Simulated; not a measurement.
# Simulated STM of V monolayer on Au(100), started antiferromagnetic, part 2 of 4

What would an STM show on V monolayer on Au(100), started antiferromagnetic at several biases?

Plane-wave DFT, PBE, built-in PAW (the session's first sound run).

So far, work function, upper face (eV): step 2 (relaxation) 4.44.

### 3. Images and spectra

This step: plane-wave DFT, PBE, built-in PAW; Tersoff-Hamann images.

In the Tersoff-Hamann model the current follows the density of the states between the Fermi level and the bias, at the tip's place. That density is a faint tail, so the mesh is dense, empty bands are added and converged tightly, and narrow windows give the spectrum.

Contents of input.yaml:

```yaml
crystal:
  lattice:
    - [4.08, 0.0, 0.0]
    - [0.0, 4.08, 0.0]
    - [0.0, 0.0, 25.16]
  atoms:
    - { symbol: Au, position: [0.0, 0.0, 0.3378378378] }
    - { symbol: Au, position: [0.5, 0.5, 0.3378378378] }
    - { symbol: Au, position: [0.0, 0.5, 0.4189189189] }
    - { symbol: Au, position: [0.5, 0.0, 0.4189189189] }
    - { symbol: Au, position: [0.0, 0.0, 0.5039775707] }
    - { symbol: Au, position: [0.5, 0.5, 0.5039775637] }
    - { symbol: Au, position: [0.0, 0.5, 0.5913351108] }
    - { symbol: Au, position: [0.5, 0.0, 0.5913351108] }
    - { symbol: V, position: [0.0, 0.0, 0.665451687], spin: 3.0 }
    - { symbol: V, position: [0.5, 0.5, 0.665451644], spin: -3.0 }
magnetization:
  spin_polarized: true
kpoints:
  mp_grid: { grid: [14, 14, 1] }
hamiltonian:
  xc: pbe
scf:
  occupations: { method: fermi_dirac, width: 0.05 }
  convergence: { dr2_threshold: 1.0e-09 }
  n_extra_bands: 22
efield:
  axis: 3
  dipole_correction: true
  ramp_position: 0.97
  ramp_width: 0.06
output:
  band_densities:
    - { e_range: [-0.1, 0] }
    - { e_range: [-0.5, 0] }
    - { e_range: [-1.0, 0] }
    - { e_range: [0, 0.1] }
    - { e_range: [0, 0.5] }
    - { e_range: [0, 1.0] }
    - { e_range: [-2.0, -1.8] }
    - { e_range: [-1.8, -1.6] }
    - { e_range: [-1.6, -1.4] }
    - { e_range: [-1.4, -1.2] }
    - { e_range: [-1.2, -1.0] }
    - { e_range: [-1.0, -0.8] }
    - { e_range: [-0.8, -0.6] }
    - { e_range: [-0.6, -0.4] }
    - { e_range: [-0.4, -0.2] }
    - { e_range: [-0.2, 0.0] }
    - { e_range: [0.0, 0.2] }
    - { e_range: [0.2, 0.4] }
    - { e_range: [0.4, 0.6] }
    - { e_range: [0.6, 0.8] }
    - { e_range: [0.8, 1.0] }
    - { e_range: [1.0, 1.2] }
    - { e_range: [1.2, 1.4] }
    - { e_range: [1.4, 1.6] }
    - { e_range: [1.6, 1.8] }
    - { e_range: [1.8, 2.0] }
  band_residual_tolerance: 0.0001
  dos: { projected: true, e_range: [-5, 4] }
  write_potential: true
  write_density: true
  volumetric_format: npy
```

The run is started by

```sh
dft run input.yaml --threads 4 --pin off --max-ram 6144MiB --backend cpu --events-out ev --progress --plain --runs-dir out
```

Numbers of over 12 decimals in the logs are rounded to 6 here.

Log:

```text
[...]
Crystal: 10 atoms, lattice volume = 418.823 Å³
Basis set: ecut = 420 eV, 8173 PW (Γ)
Bands: 111, of which v1, the nominal top of the filled ones, is band 89 counted from 1 (88 counted from 0)
Symmetry: 8 space group operations
k-points: 36 of 196
[...]
Starting moments: Σ|m| = 6 μB on 2 of 10 sites
[...]
SCF iter   1: F=—  HF=-111018.614645 eV  |F-HF|=—  |Δ(HF+E_count)|=         —  Δρ=3.08e-2 (↑3.08e-2 ↓3.08e-2)  dr2=5.85e1  dr2_m=7.21e-1  M=0.000 μB ∫|m|=4.692 μB  β_m=0.30  ethr=3.10e-3  p=-0.000 e·Å  D=-1.74e-6 V/Å  ΔV_dip=0.00 eV  dr2_dipole=1.57e1  V_vac-E_F(+/−)=4.85/4.85 eV  ⟨swp⟩=6.8  Hψ=31652  notcnv=0  defer=203
[...]
SCF iter  17: F=-111015.422926 eV  HF=-111015.422926 eV  |F-HF|=0.00e0  |Δ(HF+E_count)|=   1.08e-9  Δρ=1.50e-7 (↑1.50e-7 ↓1.40e-7)  dr2=3.20e-10  dr2_m=3.38e-11  M=0.000 μB ∫|m|=4.786 μB  ethr=1.00e-12  p=0.049 e·Å  D=2.14e-2 V/Å  ΔV_dip=-0.54 eV  dr2_dipole=5.69e-12  V_vac-E_F(+/−)=4.51/5.04 eV  ⟨swp⟩=16.6  Hψ=33850  notcnv=0
SCF 1 converged in 17 iterations: F = -111015.422926 eV  dr2 = 3.20e-10
[...]
SCF converged after 17 iterations
Magnetization: 0.0000 μB (89.0000 up, 89.0000 down)
Absolute magnetization: 4.7976 μB (∫|ρ↑−ρ↓|, with the PAW one-centre terms)
[...]
Per-site moments (μB) at R_I (Å): [(-0.00665933, 1.190061), (0.00665937, 1.190061), (-2.768445081017039e-9, 1.190061), (-2.7684456146659873e-9, 1.190061), (-0.019007, 1.190061), (0.019007, 1.190061), (-2.863079581516234e-7, 1.140096), (-2.8630795814437754e-7, 1.140096), (2.079110, 1.140096), (-2.079105, 1.140096)]
Free energy (F): -111015.422926 eV
[...]
Internal energy: -111015.349224 eV  (E = F + TS)
E sigma→0 (E₀):  -111015.386075 eV
Entropy (-TS):   -0.073701 eV (-7.370 meV/atom)
Fermi energy:    4.967794 eV
Dipole field:    D = 0.021357 V/Å  (p = 0.049431 e·Å, saw-weighted, corrected)
Work function:   Φ+ = 4.5068 eV   Φ− = 5.0441 eV
[...]
--- Band table (eV; the first three rows and the last of 72) ---
  k-point 0 ↑: bands = [... 85 lower, 4.0457, 4.7914, 4.8438, 4.8438, 4.8935, 6.1925, 6.7440, 6.7440, ... 18 higher]
  k-point 1 ↑: bands = [... 85 lower, 4.0648, 4.7323, 4.8077, 4.9066, 4.9824, 6.2090, 6.6347, 6.7921, ... 18 higher]
  k-point 2 ↑: bands = [... 85 lower, 4.1322, 4.5257, 4.8427, 5.0263, 5.0593, 5.9174, 6.4647, 6.8710, ... 18 higher]
  k-point 35 ↓: bands = [... 85 lower, 4.5499, 4.5499, 4.7160, 4.9125, 4.9389, 5.1851, 5.1851, 5.2957, ... 18 higher]
--- Band densities, each state counted as filled ---
  window                                       electrons  max residual (eV)  cut levels
  e_range: [-0.1, 0]                 0.566327 + 0.566327             2.2e-6           0
  e_range: [-0.5, 0]                 2.678571 + 2.678571             2.5e-6           0
  e_range: [-1, 0]                   4.969388 + 4.969388             2.6e-6           0
  e_range: [0, 0.1]                  0.265306 + 0.265306             4.4e-6           0
  e_range: [0, 0.5]                  1.469388 + 1.469388             1.0e-5           0
  e_range: [0, 1]                    2.668367 + 2.668367             2.7e-5           0
  e_range: [-2, -1.8]                1.775510 + 1.775510             2.1e-6           0
  e_range: [-1.8, -1.6]              0.734694 + 0.734694             1.9e-6           0
  e_range: [-1.6, -1.4]              0.316327 + 0.316327             2.5e-6           0
  e_range: [-1.4, -1.2]              0.556122 + 0.556122             2.5e-6           0
  e_range: [-1.2, -1]                0.346939 + 0.346939             1.9e-6           0
  e_range: [-1, -0.8]                0.969388 + 0.969388             2.1e-6           0
  e_range: [-0.8, -0.6]              0.938776 + 0.938776             1.7e-6           0
  e_range: [-0.6, -0.4]              0.882653 + 0.882653             2.6e-6           0
  e_range: [-0.4, -0.2]              0.892857 + 0.892857             1.8e-6           0
  e_range: [-0.2, 0]                 1.285714 + 1.285714             2.5e-6           0
  e_range: [0, 0.2]                  0.602041 + 0.602041             8.5e-6           0
  e_range: [0.2, 0.4]                0.602041 + 0.602041             1.0e-5           0
  e_range: [0.4, 0.6]                0.428571 + 0.428571             2.5e-5           0
  e_range: [0.6, 0.8]                0.484694 + 0.484694             2.4e-5           0
  e_range: [0.8, 1]                  0.551020 + 0.551020             2.7e-5           0
  e_range: [1, 1.2]                  0.540816 + 0.540816             3.9e-5           0
  e_range: [1.2, 1.4]                0.392857 + 0.392857             3.1e-5           0
  e_range: [1.4, 1.6]                0.459184 + 0.459184             1.3e-5           0
  e_range: [1.6, 1.8]                0.556122 + 0.556122             1.4e-5           0
  e_range: [1.8, 2]                  1.377551 + 1.377551             1.2e-5           0
```

The job ended after 4.6 min (4 threads of Arm Neoverse V1, shared host; peak memory 3.6 GiB; 18 min of CPU time).

The column dr2 measures how far the density is from self-consistency, as an energy; F and HF (Harris–Foulkes) agree once it is small.

Numbers from this step:

| Item | Value |
| --- | --- |
| energy at zero smearing | -111015.3861 eV |
| work function, upper face | 4.507 eV |
| work function, lower face | 5.044 eV |
| dipole along the normal | 0.04943 e·Å |
| decay constant at -0.1 V | 1.109 Å⁻¹ |
| decay constant at -0.5 V | 1.101 Å⁻¹ |
| decay constant at -1 V | 1.129 Å⁻¹ |
| decay constant at +0.1 V | 1.049 Å⁻¹ |
| decay constant at +0.5 V | 1.050 Å⁻¹ |
| decay constant at +1 V | 1.065 Å⁻¹ |
| step between the vacuum levels | -0.5373 eV |

Tip height over the top atom over a1 and a2. Constant current at the density 7.204e-05 e/Å^3, sample bias +0.1 V, tip polarisation 0.4 along the up spin.

Ten even steps from '0' (3.44 Å) to '9' (3.58 Å), each cell a mean:
```
999988766544332223344566788999
999988765543332223334556788999
988887665443322222334456678888
887776655433222222233455667778
777666544332221112223344566677
666555443322111111122334455566
555444332221111011112223344455
444433322211000000011222333444
333332221110000000001112223333
332222211100000000000111222223
222222111100000000000111122222
332222211100000000000111222223
333322221110000000001112222333
444333222111000000011122233344
554444332221110001112223344445
655554433222111111122233445555
766665544332211111223344556666
877776654433222222233445667777
888877665443322222334456677888
999887765543322222334556778899
999988766544332223344566788999
999988776544333233344567788999
```
Columns: a1 from 0 to 0.967; rows upwards: a2 from 0 to 0.967.

Tip height over the top atom over a1 and a2. Constant current at the density 3.722e-04 e/Å^3, sample bias +1 V.

Ten even steps from '_' (3.468 Å) to '@' (3.523 Å), each cell a mean:
```
@@@@@@@@%%%%##**++==--::..__________..::--==++**##%%%%@@@@@@
@@@@@@@@%%####**++==--::....______....::--==++**####%%@@@@@@
%%%%%%%%%%####**++====--::::::::::::::--====++**####%%%%%%%%
############****++++======----------======++++****##########
******************++++++++==========++++++++****************
++++++++++++++**********************************++++++++++++
------====++++++****######################****++++++====----
::::::----==++++**######%%%%%%%%%%%%%%######**++++==----::::
......::::--==++**####%%%%@@@@@@@@@@%%%%####**++==--::::....
______..::--==++**##%%%%@@@@@@@@@@@@@@%%%%##**++==--::..____
______..::--==++**##%%%%@@@@@@@@@@@@@@%%%%##**++==--::..____
______..::--==++**##%%%%@@@@@@@@@@@@@@%%%%##**++==--::..____
____....::--==++**####%%@@@@@@@@@@@@@@%%####**++==--::....__
::::::::--====++**####%%%%%%%%%%%%%%%%%%####**++====--::::::
------======++++****######################****++++======----
======++++++++**********************************++++++++====
******************++++++++++++++++++++++++++****************
############****++++++====----------====++++++****##########
%%%%%%%%######**++++==----::::::::::----==++++**######%%%%%%
@@@@@@%%%%####**++==--::::..........::::--==++**####%%%%@@@@
@@@@@@@@%%%%##**++==--::..__________..::--==++**##%%%%@@@@@@
@@@@@@@@%%%%##**++==--::..__________..::--==++**##%%%%@@@@@@
```
Columns: a1 from 0 to 0.967; rows upwards: a2 from 0 to 0.967.

Tip height over the top atom over a1 and a2. Constant current at the density 1.046e-04 e/Å^3, sample bias -0.1 V.

Ten even steps from '_' (3.484 Å) to '@' (3.519 Å), each cell a mean:
```
@@@@@@%%####**++==--::..______________..::--==++**####%%@@@@
@@@@%%%%##**++====--::....__________....::--====++**##%%%%@@
%%%%####****++==----::..................::----==++****####%%
##******++++====------::::::::::::::::::------====++++******
++++++++========------------------------------========++++++
========----------==========++++++==========----------======
::::::::::------====++++**************++++====------::::::::
........::::----==++++**######%%######**++++==----::::......
____......::--====++**##%%%%%%@@%%%%%%##**++====--::......__
______....::--==++**####%%@@@@@@@@@@%%####**++==--::....____
________..::--==++**##%%%%@@@@@@@@@@%%%%##**++==--::..______
________..::--==++**####%%@@@@@@@@@@%%####**++==--::..______
______....::--====++**##%%%%@@@@@@%%%%##**++====--::....____
..........::----==++****####%%%%%%####****++==----::........
::::::::::------====++++******##******++++====------::::::::
----------------========++++++++++++++========--------------
++++==========----------==============----------==========++
********++++====------::::::::::::::::::------====++++******
%%######**++++==----::::..............::::----==++++**######
@@%%%%%%##**++====--::......______......::--====++**##%%%%%%
@@@@@@%%####**++==--::....__________....::--==++**####%%@@@@
@@@@@@%%%%##**++==--::..______________..::--==++**##%%%%@@@@
```
Columns: a1 from 0 to 0.967; rows upwards: a2 from 0 to 0.967.

Tip height over the top atom over a1 and a2. Constant current at the density 4.767e-04 e/Å^3, sample bias -1 V.

Ten even steps from '_' (3.484 Å) to '@' (3.513 Å), each cell a mean:
```
______..::--==++****##%%%%@@@@@@@@@@%%%%##****++==--::..____
......::::--==++****##%%%%@@@@@@@@@@%%%%##****++==--::::....
::::::::--====++++**####%%%%%%%%%%%%%%####**++++====--::::::
------========++++****##################****++++========----
========++++++++++++**********************++++++++++++======
******++++++++++++++++++++++++++++++++++++++++++++++++++****
########******++++++======----------======++++++******######
%%%%%%######**++++====----::::::::::----====++++**######%%%%
@@@@%%%%####**++++==--::::..........::::--==++++**####%%%%@@
@@@@@@%%%%##****++==--::..__________..::--==++****##%%%%@@@@
@@@@@@@@%%##****++==--::..__________..::--==++****##%%@@@@@@
@@@@@@%%%%##****++==--::..__________..::--==++****##%%%%@@@@
@@@@@@%%%%##****++==--::::..........::::--==++****##%%%%@@@@
%%%%%%%%####**++++====--::::::::::::::--====++++**####%%%%%%
##########****++++========----------========++++****########
************++++++++++++==============++++++++++++**********
++++++++++++++++++++++++++**********++++++++++++++++++++++++
------======++++++******##############******++++++======----
::::::----====++++**######%%%%%%%%%%######**++++====----::::
......::::--==++++**####%%%%@@@@@@%%%%####**++++==--::::....
______..::--==++****##%%%%@@@@@@@@@@%%%%##****++==--::..____
______..::--==++****##%%@@@@@@@@@@@@@@%%##****++==--::..____
```
Columns: a1 from 0 to 0.967; rows upwards: a2 from 0 to 0.967.

Density over a1 and a2. Constant height 3.5 Å over the top atom, sample bias +0.1 V.

Ten even steps from '0' (6.96 × 1e-5 e/Å³) to '9' (7.46 × 1e-5 e/Å³), each cell a mean:
```
999987654321100000112345678999
999877654321100000112345677899
888776554332211111223345567788
777665544433322222333444556677
555555544444443334444444555555
444444444455555555555444444444
223333444556666666665544433332
112223345567778887776554332221
001122345677889998877654322110
000112345678899999887654321100
000012345678999999987654321000
000112345678999999987654321100
000112345677899999877654321100
111223345567788888776554332211
222333444556677777665544433322
334444444555555555555544444443
555555444444444444444444455555
666665544433332223333444556666
887776554332221112223345567778
998877654322110001122345677889
999887654321100000112345678899
999987654321000000012345678999
```
Columns: a1 from 0 to 0.967; rows upwards: a2 from 0 to 0.967.

The local density of states 4 A over the top atom by energy, zero at the Fermi level; values in e/(Å³ eV):

| energy (eV) | mean over the cell | over the first top atom | over the second top atom | over V (atom 9) | over Au (atom 7) |
| --- | --- | --- | --- | --- | --- |
| -1.90 | 2.7e-6 | 2.7e-6 | 2.7e-6 | 2.7e-6 | 2.7e-6 |
| -1.70 | 4.6e-6 | 4.5e-6 | 4.5e-6 | 4.5e-6 | 4.6e-6 |
| -1.50 | 7.5e-6 | 7.5e-6 | 7.5e-6 | 7.5e-6 | 7.5e-6 |
| -1.30 | 1.3e-5 | 1.3e-5 | 1.3e-5 | 1.3e-5 | 1.4e-5 |
| -1.10 | 1.6e-5 | 1.6e-5 | 1.6e-5 | 1.6e-5 | 1.6e-5 |
| -0.90 | 5.5e-5 | 5.1e-5 | 5.1e-5 | 5.1e-5 | 5.8e-5 |
| -0.70 | 7.2e-5 | 6.6e-5 | 6.6e-5 | 6.6e-5 | 7.7e-5 |
| -0.50 | 7.3e-5 | 6.5e-5 | 6.5e-5 | 6.5e-5 | 8.0e-5 |
| -0.30 | 1.4e-4 | 1.3e-4 | 1.3e-4 | 1.3e-4 | 1.5e-4 |
| -0.10 | 4.4e-4 | 4.4e-4 | 4.4e-4 | 4.4e-4 | 4.3e-4 |
| -0.05 | 3.5e-4 | 3.5e-4 | 3.5e-4 | 3.5e-4 | 3.4e-4 |
| 0.05 | 2.5e-4 | 2.6e-4 | 2.6e-4 | 2.6e-4 | 2.5e-4 |
| 0.10 | 2.1e-4 | 2.1e-4 | 2.1e-4 | 2.1e-4 | 2.0e-4 |
| 0.30 | 1.4e-4 | 1.4e-4 | 1.4e-4 | 1.4e-4 | 1.4e-4 |
| 0.50 | 7.5e-5 | 7.7e-5 | 7.7e-5 | 7.7e-5 | 7.2e-5 |
| 0.70 | 1.2e-4 | 1.3e-4 | 1.3e-4 | 1.3e-4 | 1.2e-4 |
| 0.90 | 1.0e-4 | 1.2e-4 | 1.2e-4 | 1.2e-4 | 8.7e-5 |
| 1.10 | 1.1e-4 | 1.3e-4 | 1.3e-4 | 1.3e-4 | 8.9e-5 |
| 1.30 | 1.2e-4 | 1.2e-4 | 1.2e-4 | 1.2e-4 | 1.2e-4 |
| 1.50 | 9.0e-5 | 9.3e-5 | 9.3e-5 | 9.3e-5 | 8.7e-5 |
| 1.70 | 1.0e-4 | 1.1e-4 | 1.1e-4 | 1.1e-4 | 9.7e-5 |
| 1.90 | 2.0e-4 | 2.2e-4 | 2.2e-4 | 2.2e-4 | 1.7e-4 |

(Part 2 of 4 ends here.)

[Logs are printed without paths, hosts, clocks, repeated set-up lines and the standing remarks that a program may print on its own settings, such as how far it seeks lower states.]

[Hosts, paths, dates, database ids (printed as entryN), source tags and the programs' standing remarks are cut or masked in the printed files.]
